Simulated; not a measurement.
# Stack of 1T-NiS2 under 2H-WSSe, shifted by a third of the diagonal in a perpendicular field, part 2 of 2

What dipole does a perpendicular field induce in the stack of 1T-NiS2 under 2H-WSSe, shifted by a third of the diagonal, and does the gap follow? A positive field points along +c.

Plane-wave DFT, PBE-D3(BJ), built-in PAW.

So far. Step 2 (Relaxing the slab): The lattice constant a goes from 3.300 to 3.264 Å.

### 3. Single point, field 0, start network

A sawtooth potential applies the field, turning back in the middle of the vacuum. With the dipole correction the typed value is the field outside the slab. The induced dipole is small, so the SCF threshold is tight.

The cell differs from the one that the last finished run ended in (c 48.392 → 26.519 Å).

Contents of input.yaml:

```yaml
crystal:
  lattice:
    - [3.2640790243, 0.0, 0.0]
    - [-1.6320395121, 2.826775355, 0.0]
    - [0.0, 0.0, 26.5193647193]
  atoms:
    - { symbol: S, position: [0.6666666667, 0.3333333333, 0.3393746455] }
    - { symbol: Ni, position: [0.0, 0.0, 0.3849652271] }
    - { symbol: S, position: [0.3333333333, 0.6666666667, 0.4299699637] }
    - { symbol: Se, position: [0.6666666667, 0.3333333333, 0.5389275252] }
    - { symbol: W, position: [0.3333333333, 0.6666666667, 0.603075991] }
    - { symbol: S, position: [0.6666666667, 0.3333333333, 0.6606253545] }
kpoints:
  mp_grid: { grid: [18, 18, 1] }
  band_path:
    path: [[0, 0, 0], [0.5, 0, 0], [0.33333333, 0.33333333, 0], [0, 0, 0]]
    npoints: 16
hamiltonian:
  xc: pbe
  dispersion: d3bj
scf:
  occupations: { method: fermi_dirac, width: 0.02585 }
  convergence: { dr2_threshold: 1.0e-10 }
efield:
  axis: 3
  dipole_correction: true
  ramp_position: 0.97
  ramp_width: 0.06
  amplitude: 0
output:
  dos: { projected: true, e_range: [-6, 5] }
  write_potential: true
  write_density: true
  volumetric_format: npy
  elf: true
```

On the command line:

```bash
$ dft run input.yaml --threads 2 --pin off --max-ram 4096MiB --backend cpu --events-out ev --progress --plain --runs-dir out
```

Numbers of over 12 decimals in the logs are rounded to 6 here.

The program printed:

```text
[...]
Crystal: 6 atoms, lattice volume = 244.689 Å³
Basis set: ecut = 420 eV, 4889 PW (Γ)
Bands: 40, of which v1, the nominal top of the filled ones, is band 33 counted from 1 (32 counted from 0)
Symmetry: 6 space group operations
[...]
k-points: 37 of 324 (time reversal used)
[...]
SCF iter   1: F=—  HF=-24404.516124 eV  |F-HF|=—  |Δ(HF+E_count)|=         —  Δρ=7.91e-3  dr2=2.08e-1  ethr=1.77e-3  p=0.014 e·Å  D=1.05e-2 V/Å  ΔV_dip=-0.28 eV  dr2_dipole=2.30e-2  V_vac-E_F(+/−)=5.38/5.66 eV  ⟨swp⟩=10.4  Hψ=7404  notcnv=0  defer=5
efield: sawtooth ramp at fractional position 0.9700 (set: `efield.ramp_position`, or a place that a band, a saddle search or an elastic batch's reference lends), width 0.0600; the density the first Hamiltonian is built on has a dipole p = 0.014 e·Å; the dipole correction subtracts the counter field D = 1.05e-2 V/Å, which shifts the + side's vacuum level by -0.28 eV against the − side's; the planar-averaged density in the ramp window peaks in size at 2.1e-5 e/Å³
[...]
SCF iter   2: F=—  HF=-24404.582017 eV  |F-HF|=—  |Δ(HF+E_count)|=   6.59e-2  Δρ=2.07e-2  dr2=1.07e0  ethr=3.15e-4  p=-0.015 e·Å  D=-1.11e-2 V/Å  ΔV_dip=0.29 eV  dr2_dipole=1.01e-1  V_vac-E_F(+/−)=5.76/5.47 eV  ⟨swp⟩=3.0  Hψ=2995  notcnv=0  defer=50  recentre
[...]
SCF iter  16: F=-24404.504843 eV  HF=-24404.504843 eV  |F-HF|=5.82e-11  |Δ(HF+E_count)|=  1.42e-10  Δρ=9.73e-8  dr2=1.77e-11  ethr=1.00e-12  p=-0.012 e·Å  D=-9.04e-3 V/Å  ΔV_dip=0.24 eV  dr2_dipole=1.95e-13  V_vac-E_F(+/−)=5.53/5.29 eV  ⟨swp⟩=11.6  Hψ=4236  notcnv=0
SCF 1 converged in 16 iterations: F = -24404.504843 eV  dr2 = 1.77e-11
[...]
NSCF: frozen V_eff on 49 k-points
efield: sawtooth ramp at fractional position 0.9700 (kept from the solve that this one continues, or follows in the run), width 0.0600; the density the first Hamiltonian is built on has a dipole p = -0.012 e·Å; the dipole correction subtracts the counter field D = -9.04e-3 V/Å, which shifts the + side's vacuum level by +0.24 eV against the − side's; the planar-averaged density in the ramp window peaks in size at 7.9e-6 e/Å³
WARN: The output density's exchange-correlation potential varies sharply where the density is thin. Do not read a vacuum level from v_tot or v_xc, or from such a field of the output density. On a cell that repeats whose density bears no net charge and no dipole along the vacuum's axis use v_es (v_loc + v_h of the components); under efield.dipole_correction with no amplitude use v_es + v_field, which holds any externa [...]
SCF converged after 16 iterations
Free energy (F): -24404.504843 eV
[...]
Internal energy: -24404.503875 eV  (E = F + TS)
E sigma→0 (E₀):  -24404.504359 eV
Entropy (-TS):   -0.000968 eV (-0.161 meV/atom)
Fermi energy:    1.642648 eV
Dipole field:    D = -0.009042 V/Å  (p = -0.012227 e·Å, saw-weighted, corrected)
Work function:   Φ+ = 5.5324 eV   Φ− = 5.2926 eV
Levels:          The Fermi level and band energies are counted from a zero that moves with the ramp; work functions are not
[...]
--- Band table (eV; the first three rows and the last of 37) ---
  k-point 0: bands = [... 29 lower, 0.7163, 1.3238, 1.3238, 1.6024, 3.1896, 3.1896, 4.2447, 4.2447, ... 3 higher]
  k-point 1: bands = [... 29 lower, 0.7595, 1.1672, 1.2865, 1.5842, 2.9985, 3.1546, 4.1765, 4.3152, ... 3 higher]
  k-point 2: bands = [... 29 lower, 0.7040, 0.9583, 1.1689, 1.4482, 2.5563, 3.0718, 4.0142, 4.1045, ... 3 higher]
  k-point 36: bands = [... 29 lower, -0.9664, -0.2674, -0.2564, 1.3538, 1.9430, 2.0195, 2.9944, 4.4594, ... 3 higher]
```

Elapsed: 66 s, on 2 threads of Intel Xeon at 2.50GHz (Skylake/Cascade Lake), shared host; peak memory 0.76 GiB; 2.2 min of CPU time.

Numbers from this step:

```yaml
energy_at_zero_smearing: -24404.5044 eV
dipole_along_the_normal: -0.01223 e·Å
gap_along_the_path: 0.09373 eV
smallest_direct_gap_along_the_path: 0.5648 eV
step_between_the_vacuum_levels: 0.2398 eV
ionisation_energy_upper_face: 5.573 eV
electron_affinity_upper_face: 5.479 eV
ionisation_energy_lower_face: 5.333 eV
gap_the_smaller_of_path_and_mesh: 0.09373 eV
```

Running mean over a fixed 2.5 Å (it still follows the layers) of the planar mean; the ramp of the sawtooth is left out. The electron's electrostatic potential energy less the Fermi level by z:

| z (Å) | electron's electrostatic potential energy less the Fermi level (eV) |
| --- | --- |
| 4 | 5.29 |
| 5 | 5.29 |
| 6 | 5.26 |
| 7 | 4.66 |
| 8 | 0.274 |
| 9 | -5.74 |
| 10 | -9.55 |
| 11 | -8.19 |
| 12 | -2.46 |
| 13 | -0.237 |
| 14 | -2.68 |
| 15 | -8.75 |
| 16 | -10.5 |
| 17 | -9.16 |
| 18 | -2.05 |
| 19 | 3.10 |
| 20 | 5.40 |
| 21 | 5.53 |
| 22 | 5.53 |
| 23 | 5.53 |

The density of states has structure finer than the step of the table below, so its rows give means over 0.25 eV, whole bins alone (the curve runs from -6 to 2.05 eV). Peaks (eV: height): -4.900: 9.60, -4.570: 17.8, -4.210: 16.8, -3.630: 9.03, -3.520: 15.9, -2.550: 11.2, -2.170: 11.9.

Density of states against energy, zero at the Fermi level of the run, which the smearing sets inside the gap; means over each step:

| energy (eV) | density of states (states/eV a cell) |
| --- | --- |
| -5.75 | 3.33 |
| -5.50 | 7.08 |
| -5.25 | 4.61 |
| -5.00 | 4.14 |
| -4.75 | 4.19 |
| -4.50 | 9.27 |
| -4.25 | 6.39 |
| -4.00 | 3.49 |
| -3.75 | 3.98 |
| -3.50 | 7.44 |
| -3.25 | 5.42 |
| -3.00 | 4.12 |
| -2.75 | 5.82 |
| -2.50 | 7.81 |
| -2.25 | 8.10 |
| -2.00 | 6.78 |
| -1.75 | 6.58 |
| -1.50 | 3.13 |
| -1.25 | 3.52 |
| -1.00 | 5.25 |
| -0.75 | 3.72 |
| -0.50 | 1.85 |
| -0.25 | 0.647 |
| 0.00 | 0.826 |
| 0.25 | 2.83 |
| 0.50 | 3.10 |
| 0.75 | 4.45 |
| 1.00 | 2.33 |
| 1.25 | 2.22 |
| 1.50 | 0.755 |
| 1.75 | 1.28 |

Projected DOS per atom over height of the atomic layer and energy from the Fermi level. Layers: S Ni S Se W S from below.

Ten even steps from '0' (0.00 states/eV) to '9' (4.37 states/eV), each cell a mean:
```
000140
000000
111000
322000
222000
000000
000000
101020
101041
111000
131211
251322
191111
131111
140111
131223
121001
241122
152112
121111
322112
111111
```
Columns: height of the atomic layer (Å) from 9 to 17.5 (not evenly spaced); rows upwards: energy from the Fermi level (eV) from -5.96 to 2.05.

Electronic bands along the path, in eV, zero at the Fermi level of the run, which the smearing sets inside the gap:

| point | band 30 | band 31 | band 32 | band 33 | band 34 | band 35 | band 36 | band 37 |
| --- | --- | --- | --- | --- | --- | --- | --- | --- |
| Γ | -0.93 | -0.32 | -0.32 | -0.04 | 1.55 | 1.55 | 2.60 | 2.60 |
| halfway | -1.59 | -1.12 | -1.09 | -1.02 | 0.23 | 1.26 | 2.08 | 2.21 |
| M | -2.33 | -2.14 | -1.37 | -1.16 | 0.84 | 1.24 | 2.29 | 2.69 |
| halfway | -2.39 | -2.11 | -1.86 | -0.65 | 0.44 | 0.77 | 2.00 | 2.91 |
| K | -2.61 | -1.91 | -1.90 | -0.29 | 0.30 | 0.38 | 1.35 | 2.82 |
| halfway | -1.77 | -1.57 | -0.98 | -0.89 | 0.42 | 0.65 | 1.75 | 2.41 |
| Γ | -0.93 | -0.32 | -0.32 | -0.04 | 1.55 | 1.55 | 2.60 | 2.60 |

ELF in the ca plane at fractional y = 0.333, with atoms of S and Se within 0.2 Å of it. It is the smooth field of the valence electrons, not physical close to the nuclei.

Values, 5 rows by 16 columns, each cell a mean:
```
0.00 0.00 0.00 0.00 0.01 0.27 0.79 0.76 0.47 0.23 0.19 0.39 0.74 0.65 0.26 0.70
0.00 0.00 0.00 0.00 0.03 0.44 0.90 0.32 0.52 0.06 0.03 0.57 0.53 0.52 0.30 0.50
0.00 0.00 0.00 0.00 0.02 0.28 0.79 0.75 0.48 0.23 0.19 0.40 0.74 0.65 0.26 0.70
0.00 0.00 0.00 0.00 0.00 0.03 0.22 0.41 0.22 0.58 0.63 0.13 0.39 0.35 0.25 0.33
0.00 0.00 0.00 0.00 0.00 0.03 0.20 0.38 0.21 0.59 0.65 0.12 0.37 0.33 0.25 0.31
```
Columns run along c (16.0 Å, from fractional 0.06 to 0.66 of the cell), rows up along a (3.3 Å). Atoms in or near the plane, at fractional coordinates: S at (0.34, 0.67), Se at (0.54, 0.67), S at (0.66, 0.67).

Electrostatic potential energy in the ca plane at fractional y = 0.333, with atoms of S and Se within 0.2 Å of it. With pseudopotentials it is smooth inside the atoms' cores, unlike the true potential.

Values in eV, 5 rows by 16 columns, each cell a mean:
```
  6 -10 -16   2   3   5  -5 -15  -3  -3 -21   0   7   7   7   7
  6 -22 -28   2   5   5  -9  -9  -5  -8 -31  -8   7   7   7   7
  6 -11 -17   2   3   5  -5 -15  -3  -4 -22  -1   7   7   7   7
  7   4   1  -3  -3   4   4   0  -7  -7   2   6   7   7   7   7
  7   4   1  -3  -3   4   4   1  -7  -7   2   6   7   7   7   7
```
Columns run along c (16.0 Å, from fractional 0.27 to 0.87 of the cell; values clipped at the 3rd and 97th percentile), rows up along a (3.3 Å). Atoms in or near the plane, at fractional coordinates: S at (0.34, 0.67), Se at (0.54, 0.67), S at (0.66, 0.67).

Valence density in the ca plane at fractional y = 0.333, with atoms of S and Se within 0.2 Å of it. It is the smooth field of the valence electrons, not physical close to the nuclei.

Values in e/Å³, 5 rows by 16 columns, each cell a mean:
```
 0  1  1  0  0  0  1  3  0  0  1  0  0  0  0  0
 0  1  1  0  0  0  2 17  1  1  1  1  0  0  0  0
 0  1  1  0  0  0  1  3  0  0  1  0  0  0  0  0
 0  0  0  0  0  0  0  0  0  0  0  0  0  0  0  0
 0  0  0  0  1  0  0  0  0  0  0  0  0  0  0  0
```
Columns run along c (16.0 Å, from fractional 0.27 to 0.87 of the cell), rows up along a (3.3 Å). Atoms in or near the plane, at fractional coordinates: S at (0.34, 0.67), Se at (0.54, 0.67), S at (0.66, 0.67).

The gap is 0.09 eV, with the valence edge 5.57 eV and the conduction edge 5.48 eV under the upper vacuum level. Spin-orbit coupling, left out in this run, matters for the bands of elements this heavy.

### 4. Single point, field 0.1 V/Å

Changes to input.yaml since step 3:

```diff
@@ -26,7 +26,6 @@
   dipole_correction: true
-  ramp_position: 0.97
-  ramp_width: 0.06
-  amplitude: 0
+  ramp_position: 0.9529
+  ramp_width: 0.0943
+  amplitude: 0.1
 output:
-  dos: { projected: true, e_range: [-6, 5] }
   write_potential: true
@@ -34,2 +33 @@
   volumetric_format: npy
-  elf: true
```

The program printed:

```text
[...]
Crystal: 6 atoms, lattice volume = 244.689 Å³
Basis set: ecut = 420 eV, 4889 PW (Γ)
Bands: 40, of which v1, the nominal top of the filled ones, is band 33 counted from 1 (32 counted from 0)
Symmetry: 6 space group operations
[...]
k-points: 37 of 324 (time reversal used)
[...]
k-point 0: bands = [... 29 lower, 0.7153, 1.3045, 1.3045, 1.6117, 3.1707, 3.1707, 4.2588, 4.2588, ... 3 higher]
  k-point 1: bands = [... 29 lower, 0.7568, 1.1521, 1.2672, 1.5911, 2.9795, 3.1356, 4.1904, 4.3305, ... 3 higher]
  k-point 2: bands = [... 29 lower, 0.6843, 0.9591, 1.1497, 1.4534, 2.5373, 3.0529, 4.0240, 4.1223, ... 3 higher]
  k-point 36: bands = [... 29 lower, -0.9518, -0.2844, -0.2756, 1.3650, 1.9224, 2.0004, 3.0052, 4.4724, ... 3 higher]
[key lines of the parts left out:]
SCF converged after 15 iterations
Free energy (F): -24404.506245 eV
Fermi energy:    1.636033 eV
Dipole field:    D = 0.029818 V/Å  (p = 0.040321 e·Å, saw-weighted, corrected)
```

It took 65 s on 2 threads; peak memory 0.75 GiB.

The dipole is 0.0403 e·Å, 0.0525 e·Å from its value without field, and the gap 0.065 eV.

### 5. Atoms held, field -0.1 V/Å

Changes to input.yaml since step 4:

```diff
@@ -28,3 +28,3 @@
   ramp_width: 0.0943
-  amplitude: 0.1
+  amplitude: -0.1
 output:
```

The program printed:

```text
[...]
Crystal: 6 atoms, lattice volume = 244.689 Å³
Basis set: ecut = 420 eV, 4889 PW (Γ)
Bands: 40, of which v1, the nominal top of the filled ones, is band 33 counted from 1 (32 counted from 0)
Symmetry: 6 space group operations
[...]
k-points: 37 of 324 (time reversal used)
[...]
k-point 0: bands = [... 29 lower, 0.7168, 1.3461, 1.3461, 1.5906, 3.2116, 3.2116, 4.2264, 4.2264, ... 3 higher]
  k-point 1: bands = [... 29 lower, 0.7614, 1.1846, 1.3088, 1.5757, 3.0205, 3.1765, 4.1583, 4.2956, ... 3 higher]
  k-point 2: bands = [... 29 lower, 0.7255, 0.9568, 1.1911, 1.4418, 2.5782, 3.0938, 4.0003, 4.0828, ... 3 higher]
  k-point 36: bands = [... 29 lower, -0.9843, -0.2475, -0.2342, 1.3387, 1.9665, 2.0413, 2.9796, 4.4427, ... 3 higher]
[key lines of the parts left out:]
SCF converged after 16 iterations
Free energy (F): -24404.508677 eV
Fermi energy:    1.649485 eV
Dipole field:    D = -0.047609 V/Å  (p = -0.064379 e·Å, saw-weighted, corrected)
```

Elapsed: 80 s, on 2 threads; peak memory 0.75 GiB.

The dipole is -0.0644 e·Å, -0.0522 e·Å from its value without field, and the gap 0.127 eV.

### 6. Response, atoms held

This step: plane-wave DFT, PBE-D3(BJ), built-in PAW; response to a field along the normal, atoms held.

The dipoles give the slope, and the difference of two potentials shows where the field is screened.

This step gave:

```
equivalent conductor thickness p/(ε₀AE) : 10.27 Å
distance between the outer atoms        : 8.519 Å
```

Dipole of the cell against applied field:

| applied field (V/Å) | dipole of the cell (e·Å) |
| --- | --- |
| -0.1000 | -0.0644 |
| 0.0000 | -0.0122 |
| 0.1000 | 0.0403 |

Local field over the applied field, running mean. From the potentials at -0.1 and 0.1 V/Å; running mean over 2.8 Å. The local field over applied field by z:

| z (Å) | local field over applied field |
| --- | --- |
| 5 | 0.995 |
| 6 | 0.961 |
| 7 | 0.794 |
| 8 | 0.478 |
| 9 | 0.168 |
| 10 | 0.0220 |
| 11 | 0.0304 |
| 12 | 0.0826 |
| 13 | 0.0981 |
| 14 | 0.0686 |
| 15 | 0.0378 |
| 16 | 0.0329 |
| 17 | 0.0970 |
| 18 | 0.327 |
| 19 | 0.650 |
| 20 | 0.906 |
| 21 | 0.987 |
| 22 | 0.998 |

The induced electron density oscillates, so the rows of the table below give means over windows of 1 Å about each position, cut where the curve ends. Its maxima inside the range that stand out by 2 % of the span (Å: e/Å³ per V/Å): 8.1: 0.00358, 10.6: 6.0e-5, 13.3: 6.9e-4, 15.6: 1.5e-4, 16.5: 6.4e-4, 17.7: -7.4e-4. Its minima: 9.9: -1.7e-4, 12.1: -7.9e-4, 15.2: -5.5e-4, 15.9: -3.4e-4, 17.2: -0.00105, 18.4: -0.00362.

Electrons, planar mean, per unit field. Induced electron density against z; means over each step:

z (Å), induced electron density (e/Å³ per V/Å) and a bar from the least value:
```
        5    0.00002 #############
        6    0.00018 ##############
        7    0.00116 ###################
        8    0.00308 ##############################
        9    0.00111 ###################
       10   -0.00005 #############
       11   -0.00020 ############
       12   -0.00060 ##########
       13    0.00030 ###############
       14    0.00045 ###############
       15   -0.00017 ############
       16    0.00010 ##############
       17   -0.00043 ###########
       18   -0.00206 ##
       19   -0.00237 
       20   -0.00046 ###########
       21   -0.00006 #############
       22   -0.00001 #############
```

The smaller of the gaps on the path and on the k-mesh, counted as 0 under 0.03 eV. Table of gap by applied field:

| applied field (V/Å) | gap (eV) |
| --- | --- |
| -0.1000 | 0.127 |
| 0.0000 | 0.0937 |
| 0.1000 | 0.0653 |

By hand: between -0.1 and 0.1 V/Å the dipole changes by 0.1047 e·Å, a slope of 0.5235 e·Å²/V. A perfect conductor of thickness t has p = ε₀AEt, so t = 180.95 × 0.5235 / 9.227 = 10.27 Å (e/ε₀ = 180.95 V·Å, A in Å²).

The induced dipole is that of a conductor 10.27 Å thick.

### 7. Summary of results

```
gap without field                          : 0.0937 eV
ionisation energy, upper face              : 5.57 eV
electron affinity, upper face              : 5.48 eV
step between the vacuum levels             : 0.240 eV
equivalent conductor thickness, atoms held : 10.3 Å
```

In words: The induced dipole equals that of a perfect conductor 10.27 Å thick, while the outer atoms lie 8.52 Å apart; an out-of-plane ε follows only once a thickness t is chosen, by 1 − 1/ε = 10.27 Å / t. The two faces differ: the vacuum level above lies 0.24 eV higher than the one below. The gap goes from 0.09 eV to 0.13 eV at -0.1 V/Å. Semilocal functionals give gaps that are too small, and excitons are not included. The main runs have no spin polarisation; a magnetic state could lie lower and would change these results. Spin-orbit coupling is left out, which matters for the bands of elements this heavy.

[Logs are printed without paths, hosts, clocks, repeated set-up lines and the standing remarks that a program may print on its own settings, such as how far it seeks lower states.]

[Hosts, paths, dates, database ids (printed as entryN), source tags and the programs' standing remarks are cut or masked in the printed files.]

[Maps of the electrostatic potential energy from the program leave out the sawtooth potential of an applied field or a dipole correction, so their vacuum need not be flat; planar profiles and work functions include it.]

[The density of states shown here was stored with 400 of the rows of the run's finer table, so its peaks can read low, often by over a quarter, or be missed, and its means over a window can be off by a tenth or more.]
